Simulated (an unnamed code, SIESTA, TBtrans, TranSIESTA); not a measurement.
# Transport through CN in line between two Zr chains, part 3 of 6

Aim: how much does the transmission of CN in line between two Zr chains hang on the level of theory, and what does each level cost? The current runs along the third cell vector; the first and last atoms are layers of the leads.

SIESTA 5.4.2, TranSIESTA 5.4.2, TBtrans 5.4.2 and the unnamed code; PBE, numerical atomic orbitals (DZP), PseudoDojo norm-conserving files converted to PSML; other levels are named step by step (the session's first sound run).

So far. Step 2 (One principal layer of the lead): SIESTA lists orbital radii in bohr. The longest on the lead's atoms, 7.89 bohr, is 4.18 Å, so two such orbitals overlap up to 8.35 Å; the nearest atoms of layers two apart are 10.40 Å apart. The projectors of the pseudopotentials let the Hamiltonian reach a little farther than the overlap. Step 3 (Self-consistent junction, 0 V, case PBE, DZP): The open region is not held to a fixed charge; it ends 0.041 electron under neutrality, which can shift levels.

## Step 4: Transmission at zero bias, case PBE, DZP

This step: PBE, numerical atomic orbitals (DZP), PseudoDojo norm-conserving files converted to PSML; open system by non-equilibrium Green functions (TBtrans 5.4.2).

T(E) comes from the Green function of the saved Hamiltonian with both leads attached, energy by energy.

Input file TBT.fdf:

```
TS.Voltage 0 eV
%block TBT.k
  1 0 0 0.0
  0 1 0 0.0
  0 0 1 0.0
%endblock TBT.k
%block TBT.Contour.line
  from -2.0125 eV to 2.0125 eV
  delta 0.025 eV
  method mid-rule
%endblock TBT.Contour.line
TBT.T.Bulk true
TBT.DOS.Gf true
TBT.T.Eig 3
TBT.Elecs.Eta 0.0001 eV
TBT.DOS.A true
TBT.Current.Orb true
%include DEV.fdf
```

Command:

```
$ OMP_NUM_THREADS=1 mpirun -n 2 tbtrans TBT.fdf > dzp.tbt0.out
```

The log of the run:

```text
[set-up: chosen lines alone; mixer, timer, moment and ruler lines and repeats of a warning are left out throughout]
                           *  WELCOME TO TBtrans  *
reinit: Reading from file TBT.fdf
reinit: System Label: DEV
tbt: Number of transport k-points = 1
tbt: Electronic temperature (reference)             =  300.0000 K
tbt: No applied bias
tbt:           >> Electrodes <<
tbt: >> Left
tbt:   Chemical shift                               =    0.000000 eV
tbt:   Electronic temperature                       =  300.000000 K
tbt:   Electrode self-energy imaginary Eta          =  0.1000E-03 eV
tbt: >> Right
tbt:   Chemical shift                               =    0.000000 eV
tbt:   Electronic temperature                       =  300.000000 K
tbt:   Electrode self-energy imaginary Eta          =  0.1000E-03 eV
ts:              >> TBtrans contour <<
 Left principal cell is perfect!
 Right principal cell is perfect!
Region (6): [A]-device
  [ 4 -- 9 ]
  [ 1 -- 3 ]
  [ 4 -- 6 ]
  [ 10 -- 12 ]
  [ 8 -- 9 ]
Region (2): [TRI] device region
tbt: Estimated file size of DEV.TBT.nc: 5.351 MB
[...]
Currents (ensure entire Fermi function window):
Left -> Right, V [V] / I [A]:  0.00000     V /  0.00000     A
Left -> Right, V [V] / P [W]:  0.00000     V /  0.00000     W
```

This step gave:

```
transmission at the Fermi level : 1.990
open channels of the lead       : 5.927
conductance                     : 1.991 G₀
thermopower                     : -0.1419 μV/K
```

One spin. Table of transmission by energy, zero at the Fermi level:

energy (eV), transmission and a bar:
```
   -2.000       0.02 
   -1.900       0.02 
   -1.800       0.02 
   -1.700       0.01 
   -1.600       0.27 ####
   -1.500       1.74 ##########################
   -1.400       1.89 ############################
   -1.300       1.91 #############################
   -1.200       1.92 #############################
   -1.100       1.92 #############################
   -1.000       1.94 #############################
   -0.900       1.94 #############################
   -0.800       1.95 #############################
   -0.700       1.96 #############################
   -0.600       1.97 ##############################
   -0.500       1.97 ##############################
   -0.400       1.98 ##############################
   -0.300       1.98 ##############################
   -0.200       1.99 ##############################
   -0.100       1.99 ##############################
    0.000       1.99 ##############################
    0.025       1.99 ##############################
    0.100       1.99 ##############################
    0.200       1.99 ##############################
    0.300       1.99 ##############################
    0.400       1.99 ##############################
    0.500       1.99 ##############################
    0.600       1.98 ##############################
    0.700       1.97 ##############################
    0.800       1.95 #############################
    0.900       1.92 #############################
    1.000       1.84 ############################
    1.100       1.65 #########################
    1.200       0.94 ##############
    1.300       0.06 #
    1.400       0.06 #
    1.500       0.06 #
    1.600       0.06 #
    1.700       0.05 #
    1.800       0.05 #
    1.900       0.05 #
    2.000       0.04
```

Mulliken DOS an atom, one spin over height of the atomic layer and energy from the Fermi level.

Ten even steps from '_' (0.01 states/eV) to '@' (4.11 states/eV), each cell a mean:
```
..________..
..________..
==..____..==
++::____..++
++++____::++
--++____--++
::++____==--
::==____==::
--==____++..
====____++--
@@==____%%@@
....____....
....____....
....____....
....____....
::..____::::
::..____::::
::..____..::
::..____..::
::..____..::
____________
____________
```
Columns: height of the atomic layer (Å) from 9.1 to 19.1 (not evenly spaced); rows upwards: energy from the Fermi level (eV) from -2 to 2.

One spin. Table of open channels of the lead by energy, zero at the Fermi level:

energy (eV), open channels of the lead and a bar from the least value:
```
   -2.000       1.00 
   -1.900       1.00 
   -1.800       1.00 
   -1.700       1.00 
   -1.600       2.99 ############
   -1.500       3.00 ############
   -1.400       3.00 ############
   -1.300       3.00 ############
   -1.200       3.00 ############
   -1.100       3.00 ############
   -1.000       4.00 ##################
   -0.900       4.00 ##################
   -0.800       4.00 ##################
   -0.700       4.00 ##################
   -0.600       4.00 ##################
   -0.500       4.00 ##################
   -0.400       4.00 ##################
   -0.300       4.00 ##################
   -0.200       4.00 ##################
   -0.100       4.00 ##################
    0.000       5.93 ##############################
    0.100       6.00 ##############################
    0.200       6.00 ##############################
    0.300       6.00 ##############################
    0.400       6.00 ##############################
    0.500       6.00 ##############################
    0.600       6.00 ##############################
    0.700       6.00 ##############################
    0.800       6.00 ##############################
    0.900       6.00 ##############################
    1.000       6.00 ##############################
    1.100       6.00 ##############################
    1.200       5.99 ##############################
    1.300       4.00 ##################
    1.400       4.00 ##################
    1.500       4.00 ##################
    1.600       4.00 ##################
    1.700       4.00 ##################
    1.800       2.00 ######
    1.900       2.00 ######
    2.000       2.00 ######
```

The density of states, device has structure finer than the step of the table below, so its rows give means over 0.2 eV, whole bins alone (the curve runs from -2 to 2 eV). Peaks (eV: height): 0.03: 18.5, 1.18: 8.85.

One spin; device region. The density of states, device by energy, zero at the Fermi level; means over each step:

energy (eV), density of states, device (states/eV) and a bar:
```
     -1.8        0.6 
     -1.6        2.4 ######
     -1.4        3.8 ###########
     -1.2        3.8 ###########
     -1.0        4.1 ############
     -0.8        3.6 ##########
     -0.6        3.2 #########
     -0.4        2.9 ########
     -0.2        2.7 #######
      0.0        9.0 #############################
      0.2        9.4 ##############################
      0.4        6.6 ####################
      0.6        5.9 ##################
      0.8        6.3 ###################
      1.0        7.7 ########################
      1.2        8.0 #########################
      1.4        6.2 ###################
      1.6        4.5 #############
      1.8        1.6 ###
```

The eigenchannel transmission by energy, zero at the Fermi level:

| energy (eV) | channel 1 | channel 2 | channel 3 |
| --- | --- | --- | --- |
| -2.000 | 0.0150 | 7.0e-11 | 7.0e-11 |
| -1.800 | 0.0151 | 2.6e-9 | 2.6e-9 |
| -1.600 | 0.128 | 0.128 | 0.0117 |
| -1.400 | 0.940 | 0.940 | 0.00514 |
| -1.200 | 0.959 | 0.959 | 6.6e-5 |
| -1.000 | 0.960 | 0.960 | 0.0111 |
| -0.800 | 0.964 | 0.964 | 0.0208 |
| -0.600 | 0.968 | 0.968 | 0.0259 |
| -0.400 | 0.971 | 0.971 | 0.0293 |
| -0.200 | 0.972 | 0.972 | 0.0318 |
| 0.000 | 0.971 | 0.971 | 0.0339 |
| 0.200 | 0.970 | 0.970 | 0.0358 |
| 0.400 | 0.966 | 0.966 | 0.0376 |
| 0.600 | 0.961 | 0.961 | 0.0393 |
| 0.800 | 0.946 | 0.946 | 0.0408 |
| 1.000 | 0.889 | 0.889 | 0.0418 |
| 1.200 | 0.438 | 0.438 | 0.0421 |
| 1.400 | 0.0413 | 0.0191 | 4.8e-4 |
| 1.600 | 0.0394 | 0.0176 | 1.1e-4 |
| 1.800 | 0.0365 | 0.0150 | 1.9e-11 |
| 2.000 | 0.0329 | 0.0108 | 5.4e-12 |

The conductance is 1.99 G0. By hand: With G0 = 2e²/h = 77.48 µS, G = 1.99 × 77.48 µS = 154 µS, a resistance of 6.48 kΩ.

(Continued in part 4 of 6.)

[Logs are printed without paths, hosts, clocks, repeated set-up lines and the standing remarks that a program may print on its own settings, such as how far it seeks lower states.]

[Hosts, paths, dates, database ids (printed as entryN), source tags and the programs' standing remarks are cut or masked in the printed files.]

[The hand estimate by Mott's formula is printed only where it lies within 25 % of the full integral.]
